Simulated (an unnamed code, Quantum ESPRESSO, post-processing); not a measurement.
# 2H-WTe2, layer by layer, part 2 of 2

Aim: screening, gap and ionisation potential of 2H-WTe2 against the number of layers.

Quantum ESPRESSO 7.5; plane-wave DFT, PBE, GBRV ultrasoft pseudopotentials; geometry by the unnamed code with PAW datasets.

So far. Step 13 (Electrostatic potential, 2 layers): The slope in the vacuum is 0.100 eV/Å for an applied 0.10 V/Å, as it should be. Step 14 (Bands along a path, 2 layers: no field): Along this path the valence top lies at K and the conduction bottom between K and Γ. The valence levels at K and Γ lie only 0.01 eV apart, so strain, functional or spin-orbit coupling can change their order; in real monolayers of this family spin-orbit coupling lifts K.

## 15. Polarisability from the dipole between 0 and 0.1 V/A, 2 layers

Read from the output:

| Quantity | Value |
| --- | --- |
| polarisability a cell | 10.71 Å³ |
| sheet polarisability 4πα/A | 12.65 Å |

Change of the potential energy, second field less first against z:

```csv
z (Å),"change of the potential energy, second field less first (eV)"
0,-0.388
1,-0.679
2,-0.579
3,-0.479
4,-0.379
5,-0.279
6,-0.181
7,-0.0929
8,-0.0437
9,-0.0326
10,-0.0315
11,-0.0263
12,-0.0244
13,-0.0198
14,-0.00200
15,0.0198
16,0.0266
17,0.0275
18,0.0324
19,0.0339
20,0.0415
21,0.0776
22,0.160
23,0.257
24,0.357
25,0.457
26,0.557
27,0.657
28,-0.0459
```

## 16. Relaxation with the unnamed code, 3 layers

Level of this step: plane-wave DFT, PBE-D3(BJ), unnamed-code PAW (unnamed code).

System of this step: 2H-WTe2, 3 layers, AA' stacking. The cell holds 9 atoms: 6 Te and 3 W. Cell: a = 3.550 Å, b = 3.550 Å, c = 35.551 Å, α = 90.0°, β = 90.0°, γ = 120.0°. It derives from WTe2. Vacuum lies along c.

Contents of input.yaml:

```yaml
crystal:
  lattice:
    - [3.55, 0.0, 0.0]
    - [-1.775, 3.0743901834, 0.0]
    - [0.0, 0.0, 35.5508955313]
  atoms:
    - { symbol: Te, position: [0.3333333333, 0.6666666667, 0.2390938364] }
    - { symbol: W, position: [0.0, 0.0, 0.2951210023] }
    - { symbol: Te, position: [0.3333333333, 0.6666666667, 0.3511481682] }
    - { symbol: Te, position: [0.0, 0.0, 0.4439728341] }
    - { symbol: W, position: [0.3333333333, 0.6666666667, 0.5] }
    - { symbol: Te, position: [0.0, 0.0, 0.5560271659] }
    - { symbol: Te, position: [0.3333333333, 0.6666666667, 0.6488518318] }
    - { symbol: W, position: [0.0, 0.0, 0.7048789977] }
    - { symbol: Te, position: [0.3333333333, 0.6666666667, 0.7609061636] }
kpoints:
  mp_grid: { grid: [12, 12, 1] }
hamiltonian:
  xc: pbe
  dispersion: d3bj
scf:
  occupations: { method: fermi_dirac, width: 0.05 }
  convergence: { dr2_threshold: 1.0e-08 }
efield:
  axis: 3
  dipole_correction: true
  ramp_position: 0.97
  ramp_width: 0.04
relax:
  f_tol: 0.01
  cell: { fix: [c, alpha, beta] }
output:
  write_potential: true
  write_density: true
  volumetric_format: npy
```

Run with:

```sh
> dft run input.yaml --threads 4 --pin off --max-ram 16384MiB --backend cpu --events-out ev --progress --plain --runs-dir out
```

Run time: 2.7 min. Hardware: 4 threads of Arm Neoverse V1, shared host; peak memory 1.2 GiB.

The steps of the relaxation:

```csv
step,energy less that of the first step (eV),largest force component (eV/Å),pressure (GPa),volume (Å³)
1,0.0000,2.1067,-6.69,388.01
2,-1.1903,0.5198,1.15,375.09
3,-1.2804,0.1578,-0.52,375.94
4,-1.3143,0.0604,-0.20,377.53
5,-1.3170,0.0223,0.07,377.27
6,-1.3178,0.0185,0.01,377.94
7,-1.3178,0.0076,-0.01,377.76
8*,-1.3165,0.0075,-0.01,377.76
```

Relaxation steps marked * repeat the geometry before them on a plane-wave basis chosen anew for their cell, so energy and pressure can jump there.

```csv
cell as run,before,after,change
a (Å),3.550,3.503,-1.3 %
b (Å),3.550,3.503,-1.3 %
```

The atoms that moved most (Å, along periodic axes as changes of fractional coordinates times the final cell, across vacuum about the mean position):

```csv
atom,dx,dy,dz,length
Te9,0.000,0.000,-0.581,0.581
Te1,0.000,0.000,0.581,0.581
W8,0.000,0.000,-0.414,0.414
W2,0.000,0.000,0.414,0.414
Te7,0.000,0.000,-0.249,0.249
Te3,0.000,0.000,0.249,0.249
Te4,0.000,0.000,0.167,0.167
Te6,0.000,0.000,-0.167,0.167
```

Numbers from this step:

```
free energy                                                      : -73039.0806 eV
Fermi energy                                                     : 6.306 eV
gap by band count                                                : 0.9375 eV
dipole along the normal                                          : -4.27e-5 e·Å
vacuum level at the upper face over a Fermi level inside the gap : 4.111 eV
vacuum level at the lower face over a Fermi level inside the gap : 4.110 eV
```

## 17. SCF with pw.x, 3 layers: no field

Level of this step: plane-wave DFT, PBE, GBRV ultrasoft pseudopotentials (Quantum ESPRESSO 7.5).

Contents of n3.f0.in:

```
&control
  prefix = 'n3.f0'
  outdir = './out'
  pseudo_dir = './pseudo'
  calculation = 'scf'
  tprnfor = .true.
  tefield = .true.
  dipfield = .true.
/
&system
  ibrav = 0
  nat = 9
  ntyp = 2
  ecutwfc = 40
  ecutrho = 200
  occupations = 'smearing'
  smearing = 'fd'
  degauss = 0.004
  edir = 3
  emaxpos = 0.97
  eopreg = 0.04
  eamp = 0.0
  nbnd = 43
/
&electrons
  conv_thr = 1e-09
  mixing_beta = 0.4
  electron_maxstep = 120
  mixing_mode = 'plain'
/
ATOMIC_SPECIES
  Te  127.6000  te_pbe_v1.uspp.F.UPF
  W   183.8400  w_pbe_v1.2.uspp.F.UPF
CELL_PARAMETERS angstrom
  3.50280884306835 -0.00000000000000 -0.00000000000000
  -1.75140442153417 3.03352144269797 -0.00000000000000
  -0.00000000000000 -0.00000000000000 35.55089553130000
ATOMIC_POSITIONS crystal
  Te  0.333333333333 0.666666666667 0.255424633085
  W   0.000000000000 -0.000000000000 0.306770504368
  Te  0.333333333333 0.666666666667 0.358158565065
  Te  0.000000000000 -0.000000000000 0.448668026801
  W   0.333333333333 0.666666666667 0.500002495756
  Te  -0.000000000000 -0.000000000000 0.551336971738
  Te  0.333333333333 0.666666666667 0.641838915650
  W   -0.000000000000 -0.000000000000 0.693226986578
  Te  0.333333333333 0.666666666667 0.744572900961
K_POINTS automatic
  12 12 1 0 0 0
```

Run with:

```sh
> OMP_NUM_THREADS=1 mpirun -n 4 pw.x -nk 4 -in n3.f0.in > n3.f0.out
```

Read from the output:

```
free energy                          : -8658.8248 eV
Fermi energy                         : 4.873 eV
dipole along the normal              : -2.08e-5 e·Å
valence top, on the run's zero       : 4.468 eV
conduction bottom, on the run's zero : 5.355 eV
gap by band count                    : 0.8867 eV
```

## 18. Potential by pp.x, 3 layers

Contents of n3.f0.pot.in:

```
&inputpp
  prefix = 'n3.f0'
  outdir = './out'
  filplot = 'n3.f0.pot.dat'
  plot_num = 11
/
```

Run with:

```sh
> OMP_NUM_THREADS=1 mpirun -n 4 pp.x -in n3.f0.pot.in > n3.f0.pot.out
```

Numbers from this step:

```
slope of the potential above                                          : 1.20e-4 eV/Å
upper vacuum line continued to the top atoms, over the valence top    : 4.495 eV
slope of the potential below                                          : -9.15e-5 eV/Å
lower vacuum line continued to the bottom atoms, over the valence top : 4.495 eV
vacuum level at the upper face over the valence top of the mesh       : 4.496 eV
vacuum level at the lower face over the valence top of the mesh       : 4.496 eV
```

## 19. Self-consistent run, 3 layers: field 0.1 V/Å

n3.f1.in is the input of step 17 with these lines changed:

```diff
@@ -1,3 +1,3 @@
 &control
-  prefix = 'n3.f0'
+  prefix = 'n3.f1'
   outdir = './out'
@@ -21,3 +21,3 @@
   eopreg = 0.04
-  eamp = 0.0
+  eamp = 0.00194469
   nbnd = 43
@@ -29,2 +29,3 @@
   mixing_mode = 'plain'
+  startingpot = 'file'
 /
```

Run with:

```sh
> cp -r out/n3.f0.save out/n3.f1.save
> OMP_NUM_THREADS=1 mpirun -n 4 pw.x -nk 4 -in n3.f1.in > n3.f1.out
```

Read from the output:

- free energy: -8658.8303 eV
- Fermi energy: 4.891 eV
- dipole along the normal: 0.1113 e·Å
- valence top, on the run's zero: 4.491 eV
- conduction bottom, on the run's zero: 5.366 eV
- gap by band count: 0.8754 eV

## 20. Electrostatic potential, 3 layers

Contents of n3.f1.pot.in:

```
&inputpp
  prefix = 'n3.f1'
  outdir = './out'
  filplot = 'n3.f1.pot.dat'
  plot_num = 11
/
```

Run with:

```sh
> OMP_NUM_THREADS=1 mpirun -n 4 pp.x -in n3.f1.pot.in > n3.f1.pot.out
```

Numbers from this step:

```
slope of the potential above                                          : 0.1001 eV/Å
upper vacuum line continued to the top atoms, over the valence top    : 4.412 eV
slope of the potential below                                          : 0.09989 eV/Å
lower vacuum line continued to the bottom atoms, over the valence top : 4.568 eV
```

The slope in the vacuum is 0.100 eV/Å for an applied 0.10 V/Å, as it should be.

## 21. Band structure, 3 layers: no field

n3.f0.bands.in is the input of step 19 with these lines changed:

```diff
@@ -1,7 +1,6 @@
 &control
-  prefix = 'n3.f1'
+  prefix = 'n3.f0.bands'
   outdir = './out'
   pseudo_dir = './pseudo'
-  calculation = 'scf'
-  tprnfor = .true.
+  calculation = 'bands'
   tefield = .true.
@@ -21,3 +20,3 @@
   eopreg = 0.04
-  eamp = 0.00194469
+  eamp = 0.0
   nbnd = 43
@@ -25,7 +24,6 @@
 &electrons
-  conv_thr = 1e-09
+  conv_thr = 1e-07
   mixing_beta = 0.4
   electron_maxstep = 120
-  mixing_mode = 'plain'
-  startingpot = 'file'
+  mixing_mode = 'local-TF'
 /
@@ -48,3 +46,7 @@
   Te  0.333333333333 0.666666666667 0.744572900961
-K_POINTS automatic
-  12 12 1 0 0 0
+K_POINTS crystal_b
+4
+  0.0000000000 0.0000000000 0.0000000000 12
+  0.5000000000 0.0000000000 0.0000000000 12
+  0.3333333333 0.3333333333 0.0000000000 12
+  0.0000000000 0.0000000000 0.0000000000 1
```

Run with:

```sh
> cp -r out/n3.f0.save out/n3.f0.bands.save
> cp out/n3.f0.xml out/n3.f0.bands.xml
> OMP_NUM_THREADS=1 mpirun -n 4 pw.x -nk 4 -in n3.f0.bands.in > n3.f0.bands.out
```

This step gave:

| Item | Value |
| --- | --- |
| dipole along the normal | -2.08e-5 e·Å |
| valence top, on the run's zero | 4.468 eV |
| conduction bottom, on the run's zero | 5.274 eV |
| gap by band count | 0.8060 eV |

Band numbers count within the set of bands kept for display. Electronic bands along the path, in eV, zero at the highest filled level of the SCF mesh; v1 is the highest filled band, c1 the lowest empty one:

```csv
point,v4,v3,v2,v1,c1,c2,c3,c4
Γ,-0.95,-0.95,-0.16,0.00,2.95,2.95,2.99,2.99
halfway,-1.19,-1.14,-1.02,-1.01,1.30,1.51,1.77,1.97
M,-1.15,-0.74,-0.59,-0.47,1.73,1.76,1.78,1.79
halfway,-1.92,-0.62,-0.44,-0.31,1.53,1.59,1.63,1.88
K,-2.05,-0.29,-0.15,-0.01,1.10,1.11,1.11,1.26
halfway,-1.16,-0.80,-0.72,-0.68,0.90,1.17,1.49,1.76
Γ,-0.95,-0.95,-0.16,0.00,2.95,2.95,2.99,2.99
```

Along this path the valence top lies at Γ and the conduction bottom between K and Γ. The valence levels at Γ and K lie only 0.01 eV apart, so strain, functional or spin-orbit coupling can change their order; in real monolayers of this family spin-orbit coupling lifts K.

## 22. Polarisability from the dipole between 0 and 0.1 V/A, 3 layers

This step gave:

```
polarisability a cell      : 16.03 Å³
sheet polarisability 4πα/A : 18.96 Å
```

The change of the potential energy, second field less first by z:

```csv
z (Å),"change of the potential energy, second field less first (eV)"
0,-0.415
2,-0.630
4,-0.430
6,-0.231
8,-0.0796
10,-0.0617
12,-0.0543
14,-0.0373
16,-0.00405
18,0.00104
20,0.00665
22,0.0456
24,0.0539
26,0.0603
28,0.0989
30,0.276
32,0.475
34,0.675
```

## 23. The series side by side

All levels:

```csv
level,sheet polarisability (Å),gap without a field (eV),vacuum over the valence top of the mesh (eV)
1 layer,6.298,1.055,4.643
2 layers,12.65,0.933,4.539
3 layers,18.96,0.806,4.496
```

## 24. By hand

From 2 to 3 layers, over the growth of the distance between the outermost mean planes: (18.957 − 12.647) Å / 6.870 Å = 0.919 = 1 − 1/ε, so ε = 12.3.

## 25. What came out

```json
{
 "4πα/A of 1 layer": "6.30 Å",
 "gap along the path, 1 layer": "1.06 eV",
 "Kohn-Sham ionisation potential, 1 layer": "4.64 eV",
 "4πα/A of 2 layers": "12.65 Å",
 "gap along the path, 2 layers": "0.93 eV",
 "Kohn-Sham ionisation potential, 2 layers": "4.54 eV",
 "4πα/A of 3 layers": "18.96 Å",
 "gap along the path, 3 layers": "0.81 eV",
 "Kohn-Sham ionisation potential, 3 layers": "4.50 eV"
}
```

What this shows: The sheet polarisability 4πα/A grows as 6.30, 12.65 and 18.96 Å for 1, 2 and 3 layers (PBE, GBRV ultrasoft). The last layer adds 6.87 Å between the outermost mean planes and 6.31 Å of 4πα/A; 1 − 1/ε = 0.919 gives ε = 12.3 along the normal for the stacked crystal at this spacing. The gap runs 1.06, 0.93 and 0.81 eV, falling with each layer as bands that reach between the layers split. The single layer was relaxed under plain PBE (a = 3.558 Å), the stacks with a dispersion correction (a = 3.505 Å for two layers), so the first step mixes stacking with a strain of -1.5 %. The nearest atoms of neighbouring layers lie 3.80 Å apart. With 1 − 1/ε so near one, ε is touchy: 0.1 Å more spacing would give ε = 10.6. On the path the edges lie as follows: K to K for 1, K to between K and Γ for 2 and Γ to between K and Γ for 3 (valence top to conduction bottom, by number of layers). One stacking was chosen. The ions are clamped in the field. Semilocal gaps are too small and shrink less with thickness than quasiparticle gaps, which also feel the screening by neighbours. Spin-orbit coupling is left out; depending on the atoms that carry the levels of interest, it can split and shift them by tenths of an eV to an eV or more.

[Logs are printed without paths, hosts, clocks, repeated set-up lines and the standing remarks that a program may print on its own settings, such as how far it seeks lower states.]

[Hosts, paths, dates, database ids (printed as entryN), source tags and the programs' standing remarks are cut or masked in the printed files.]

[Maps of the electrostatic potential energy from the unnamed code leave out the sawtooth potential of an applied field or a dipole correction, so their vacuum need not be flat; planar profiles and work functions include it.]
